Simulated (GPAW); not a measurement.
# Core-hole calculation of the O K edge in SnO2 (Pnnm)

Aim: the dependence of the O K near-edge features of SnO2 (Pnnm) on volume.

Main program and level: GPAW 26.7.0; X-ray absorption from dipole matrix elements to empty bands, plane-wave PAW LDA.

### 1. Starting point

It takes space group Pnnm (No. 58, orthorhombic). The conventional cell has a = 4.788 Å, b = 4.867 Å, c = 3.241 Å, α = 90.00°, β = 90.00°, γ = 90.00°. Sn has 6 O at 2.09 to 2.10 Å nearest. Nearest to O lie 3 Sn at 2.09 to 2.10 Å. Farther neighbours and most contacts between anions are not listed.

As a file:

```
Sn O
1.0
     4.78800    0.00000    0.00000
     0.00000    4.86658    0.00000
     0.00000    0.00000    3.24090
Sn O
2 4
Direct
  0.00000 0.00000 0.00000
  0.50000 0.50000 0.50000
  0.70815 0.67896 0.00000
  0.20814 0.82104 0.50000
  0.79185 0.17896 0.50000
  0.29185 0.32104 0.00000
```

### 2. The field without a hole

The ground state comes first: it tells whether the system has a gap, which decides how the excited electron is treated.

File scf.py:

```python
import numpy as np
from ase import Atoms
from ase.parallel import parprint, paropen
from gpaw import GPAW, PW, FermiDirac, Mixer, MixerDif, setup_paths
from gpaw.test import gen
setup_paths.insert(0, '.')
gen('O', name='nch1s', xcname='LDA', corehole=(1, 0, 0), write_xml=True)
from gpaw.mpi import world
world.barrier()

atoms = Atoms('Sn2O4',
    cell=[[4.788004, 0, 0],
     [0, 4.866582, 0],
     [0, 0, 3.240898]],
    scaled_positions=[[0, 0, 0],
     [0.5, 0.5, 0.5],
     [0.708145, 0.678958, 0],
     [0.208145, 0.821042, 0.5],
     [0.791855, 0.178958, 0.5],
     [0.291855, 0.321042, 0]],
    pbc=True)
atoms.calc = calc = GPAW(legacy_gpaw=True, mode=PW(500), xc='LDA', setups={2: 'nch1s'},
    kpts={'size': (5, 5, 8), 'gamma': True}, occupations=FermiDirac(0.05),
    charge=0, mixer=Mixer(0.1, 5, 50), maxiter=150,
    convergence={'density': 0.0001}, txt='scf.txt')
energy = atoms.get_potential_energy() + calc.get_reference_energy()
ef = calc.get_fermi_level()
out = dict(energy=energy, fermi=ef, forces=atoms.get_forces().tolist())
parprint(f'all-electron energy {energy:.4f} eV, Fermi level {ef:.4f} eV')
ev = np.array([[calc.get_eigenvalues(k, s) for k in range(len(calc.get_ibz_k_points()))] for s in range(calc.get_number_of_spins())])
out['homo'], out['lumo'], out['counts'] = ev[ev < ef].max(), ev[ev > ef].min(), sorted(set((ev < ef).sum((0, 2)).tolist()))
out['filled'] = (ev[:, 0] < ef).sum(1).tolist()
import json
with paropen('out.json', 'w') as f:
    json.dump(out, f)
```

On the command line:

```
$ OMP_NUM_THREADS=1 mpirun -n 2 gpaw python scf.py
```

Numbers of over 12 decimals in the logs are rounded to 6 here.

Log:

```text
Input parameters:
  convergence: {density: 0.0001}
  kpts: {gamma: True,
         size: (5, 5, 8)}
  maxiter: 150
  mixer: {backend: pulay,
          beta: 0.1,
          method: separate,
          nmaxold: 5,
          weight: 50}
  mode: {ecut: 500.0,
         name: pw}
  occupations: {fixmagmom: False,
                name: fermi-dirac,
                width: 0.05}
  setups: {2: nch1s}

Initialize ...

[... PAW data sets ...]

Reference energy: -343842.805895  # eV

Spin-paired calculation

[... convergence settings ...]
Symmetries present (total): 2
  [... symmetry matrices ...]

200 k-points: 5 x 5 x 8 Monkhorst-Pack grid + [0.000000,0.000000,1/16]
65 k-points in the irreducible part of the Brillouin zone
       k-points in crystal coordinates                weights
   0:     0.00000000    0.00000000    0.00000000          1/200
   1:     0.00000000    0.00000000    0.12500000          2/200
   2:     0.00000000    0.00000000    0.25000000          2/200
   3:     0.00000000    0.00000000    0.37500000          2/200
   4:     0.00000000    0.00000000    0.50000000          1/200
   5:     0.00000000    0.20000000    0.00000000          2/200
   6:     0.00000000    0.20000000    0.12500000          4/200
   7:     0.00000000    0.20000000    0.25000000          4/200
   8:     0.00000000    0.20000000    0.37500000          4/200
   9:     0.00000000    0.20000000    0.50000000          2/200
          ...
  64:     0.40000000    0.40000000    0.50000000          2/200

Wave functions: Plane wave expansion
  Cutoff energy: 500.000 eV
  Number of coefficients (min, max): 1899, 1934
  Pulay-stress correction: 0.000000 eV/Ang^3 (de/decut=0.000000)
  Using FFTW library
  Wavefunction extrapolation:
    Improved wavefunction reuse through dual PAW basis

Occupation numbers: Fermi-Dirac:
  width: 0.0500  # eV

Eigensolver
   Davidson(niter=2)

Densities:
  Coarse grid: 25*27*18 grid
  Fine grid: 50*54*36 grid
  Total Charge: 0.000000

Density mixing:
  Method: separate
  Backend: pulay
  Linear mixing parameter: 0.1
  old densities: 5
  Width of damping distribution: 1.1
  Damping of long wavelength oscillations: 50

[... Hamiltonian set-up ...]
Number of atoms: 6
Number of atomic orbitals: 34
Number of bands in calculation: 34
Number of valence electrons: 52
Bands to converge: occupied

... initialized

Initializing position-dependent things.

Density initialized from atomic densities
Creating initial wave functions:
  34 bands from LCAO basis set

Positions:
   0 Sn     0.000000    0.000000    0.000000    ( 0.0000,  0.0000,  0.0000)
   1 Sn     2.394002    2.433291    1.620449    ( 0.0000,  0.0000,  0.0000)
   2 O      3.390601    3.304205    0.000000    ( 0.0000,  0.0000,  0.0000)
   3 O      0.996599    3.995668    1.620449    ( 0.0000,  0.0000,  0.0000)
   4 O      3.791405    0.870914    1.620449    ( 0.0000,  0.0000,  0.0000)
   5 O      1.397403    1.562377    0.000000    ( 0.0000,  0.0000,  0.0000)

Unit cell:
           periodic     x           y           z      points  spacing
  1. axis:    yes    4.788004    0.000000    0.000000    25     0.1915
  2. axis:    yes    0.000000    4.866582    0.000000    27     0.1802
  3. axis:    yes    0.000000    0.000000    3.240898    18     0.1800

  Lengths:   4.788004   4.866582   3.240898
  Angles:   90.000000  90.000000  90.000000

Effective grid spacing dv^(1/3) = 0.1839

iter:   1   -47.199080
iter:   2   -44.615133   -0.67  -0.91
iter:   3   -42.114635   -0.52  -1.02
iter:   4   -42.151870   -1.46  -1.40
iter:   5   -41.983953   -2.28  -1.74
iter:   6   -41.985615   -3.65  -2.68
iter:   7   -41.984519c  -4.36  -2.62
iter:   8   -41.983573c  -4.14  -2.85
iter:   9   -41.983560c  -5.73  -3.69
iter:  10   -41.983563c  -5.98  -3.72
iter:  11   -41.983551c  -5.93  -3.86
iter:  12   -41.983549c  -7.25  -4.11c
iter:  13   -41.983549c  -8.59c -4.63c

Converged after 13 iterations.

Dipole moment: (0.000000, 0.000000, -0.000000) |e|*Ang

Energy contributions relative to reference atoms: (reference = -343842.805895)

Kinetic:        +36.337656
Potential:      -31.030269
External:        +0.000000
XC:             -46.741631
Entropy (-ST):   -0.000016
Local:           -0.549297
SIC:             +0.000000
--------------------------
Free energy:    -41.983557
Extrapolated:   -41.983549

Showing only first 2 kpts
 Kpt  Band  Eigenvalues  Occupancy
  0    24      4.35982    2.00000
  0    25      4.98788    1.99878
  0    26      5.67072    0.00383
  0    27     10.52691    0.00000

  1    24      4.39852    2.00000
  1    25      4.93093    1.99961
  1    26      6.64930    0.00000
  1    27     10.81626    0.00000

Fermi level: 5.35788

Gap: 0.683 eV
Transition (v -> c):
  (s=0, k=0, n=25, [0.00, 0.00, 0.00]) -> (s=0, k=0, n=26, [0.00, 0.00, 0.00])
No difference between direct/indirect transitions

Forces in eV/Ang:
  0 Sn    0.00000    0.00000    0.00000
  1 Sn   -0.00000   -0.00000    0.00000
  2 O    -0.20382   -0.04959    0.00000
  3 O    -0.23382    0.04522    0.00000
  4 O     0.23382   -0.04522    0.00000
  5 O     0.20382    0.04959    0.00000
Scalar-relativistic atomic LDA calculation for O (Oxygen, Z=8)
Core hole in 1s state (1s occupation: 2.0)
300 radial gridpoints.
|------------------------------------------------|
|------------------------------------------------|
[... the atom generator's iteration count ...]

Energy contributions:
-------------------------
Kinetic:      +74.266897
XC:            -7.772280
Potential:   -141.018865
-------------------------
Total:        -74.524248

state      eigenvalue         ekin         rmax
-----------------------------------------------
1s^2.0 :   -18.772897    28.821965        0.130
2s^2.0 :    -0.872866     3.204810        0.874
2p^4.0 :    -0.337925     2.553337        0.813
-----------------------------------------------
(units: Bohr and Hartree)

Generating PAW setup
Kinetic energy of the core from tauc = 57.689706
Cutoffs:
rc(s)=1.300
rc(p)=1.130
rc(d)=1.170
rc(vbar)=1.300
rc(comp)=1.260
rc(nct)=1.300

Kinetic energy of the core states: 57.643930
Charge: 0.0
Core electrons: 2.0
Valence electrons: 6.0
Pseudo-core charge: 0.000776
Shape function alpha=6.299
Pseudo-electron charge 5.666261
state    eigenvalue         norm
--------------------------------
2s(2) :    -0.872866     1.079797
*s    :     0.127134
2p(4) :    -0.337925     0.876472
*p    :     0.662075
*d    :     0.000000
--------------------------------

Diagonalizing with gridspacing h=0.050

state   all-electron     PAW
-------------------------------
2s:      -0.872866    -0.873954
2p:      -0.337925    -0.341740
*d:                    0.050276
*f:                    0.077289
-------------------------------
all-electron energy -343884.7894 eV, Fermi level 5.3579 eV
```

Elapsed: 45 s, on 2 MPI ranks of Arm Neoverse V1, shared host; peak memory 0.24 GiB; 90 s of CPU time.

The mesh shows a gap of 0.68 eV, so the hole is first treated in a charged cell, without the excited electron.

### 3. Supercell without a hole, the energy reference

The photon energy needs a difference of total energies, so the cell and mesh of the coming hole run are first run without a hole.

scf.py, as its differences from that of step 2:

```diff
@@ -10,15 +10,21 @@
 
-atoms = Atoms('Sn2O4',
-    cell=[[4.788004, 0, 0],
-     [0, 4.866582, 0],
-     [0, 0, 3.240898]],
+atoms = Atoms('Sn4O8',
+    cell=[[-4.788004, 0, -3.240898],
+     [4.788004, 0, -3.240898],
+     [0, -4.866582, -3.240898]],
     scaled_positions=[[0, 0, 0],
-     [0.5, 0.5, 0.5],
-     [0.708145, 0.678958, 0],
-     [0.208145, 0.821042, 0.5],
-     [0.791855, 0.178958, 0.5],
-     [0.291855, 0.321042, 0]],
+     [0.5, 0.5, 0],
+     [0.75, 0.25, 0.5],
+     [0.25, 0.75, 0.5],
+     [0.9854065, 0.6935515, 0.321042],
+     [0.4854065, 0.1935515, 0.321042],
+     [0.0564485, 0.2645935, 0.178958],
+     [0.5564485, 0.7645935, 0.178958],
+     [0.4435515, 0.2354065, 0.821042],
+     [0.9435515, 0.7354065, 0.821042],
+     [0.0145935, 0.3064485, 0.678958],
+     [0.5145935, 0.8064485, 0.678958]],
     pbc=True)
-atoms.calc = calc = GPAW(legacy_gpaw=True, mode=PW(500), xc='LDA', setups={2: 'nch1s'},
-    kpts={'size': (5, 5, 8), 'gamma': True}, occupations=FermiDirac(0.05),
+atoms.calc = calc = GPAW(legacy_gpaw=True, mode=PW(500), xc='LDA', setups={4: 'nch1s'},
+    kpts={'size': (3, 3, 3), 'gamma': True}, occupations=FermiDirac(0.02),
     charge=0, mixer=Mixer(0.1, 5, 50), maxiter=150,
```

Log:

```text
Input parameters:
  convergence: {density: 0.0001}
  kpts: {gamma: True,
         size: (3, 3, 3)}
  maxiter: 150
  mixer: {backend: pulay,
          beta: 0.1,
          method: separate,
          nmaxold: 5,
          weight: 50}
  mode: {ecut: 500.0,
         name: pw}
  occupations: {fixmagmom: False,
                name: fermi-dirac,
                width: 0.02}
  setups: {4: nch1s}

Initialize ...

[...]
<dir> UserWarning: Initial realspace grid (30,30,32) inconsistent with symmetries.
  warnings.warn(
<dir> UserWarning: Using symmetrized grid: (32,32,32).

  warnings.warn('Using symmetrized grid: ({},{},{}).\n'.format(*N_c))
<dir> UserWarning: Initial realspace grid (30,30,32) inconsistent with symmetries.
  warnings.warn(
<dir> UserWarning: Using symmetrized grid: (32,32,32).

  warnings.warn('Using symmetrized grid: ({},{},{}).\n'.format(*N_c))
all-electron energy -687769.5785 eV, Fermi level 5.3296 eV
[key lines of the parts left out:]
Converged after 13 iterations.
Dipole moment: (-0.000000, -0.000000, -0.000000) |e|*Ang
Free energy:    -83.966709
Fermi level: 5.32963
```

It took 33 s on 2 MPI ranks; peak memory 0.28 GiB; 66 s of CPU time.

Reference energy: -687769.578 eV with the cores included.

[end of part 1 of 3]

[Banner, clock and machine lines of the logs are left out without a mark of their own.]

[Logs are printed without paths, hosts, clocks, repeated set-up lines and the standing remarks that a program may print on its own settings, such as how far it seeks lower states.]

[Hosts, paths, dates, database ids (printed as entryN), source tags and the programs' standing remarks are cut or masked in the printed files.]

[Lists of maxima count a maximum above −3 eV only where it reaches 4 % of the highest in the window and stands out from its surroundings by 2 % of it (1.5 % where it reaches 55 %); shoulders and weaker maxima are passed over, and of the rest the first, up to two pre-edge ones and the few strongest are named.]
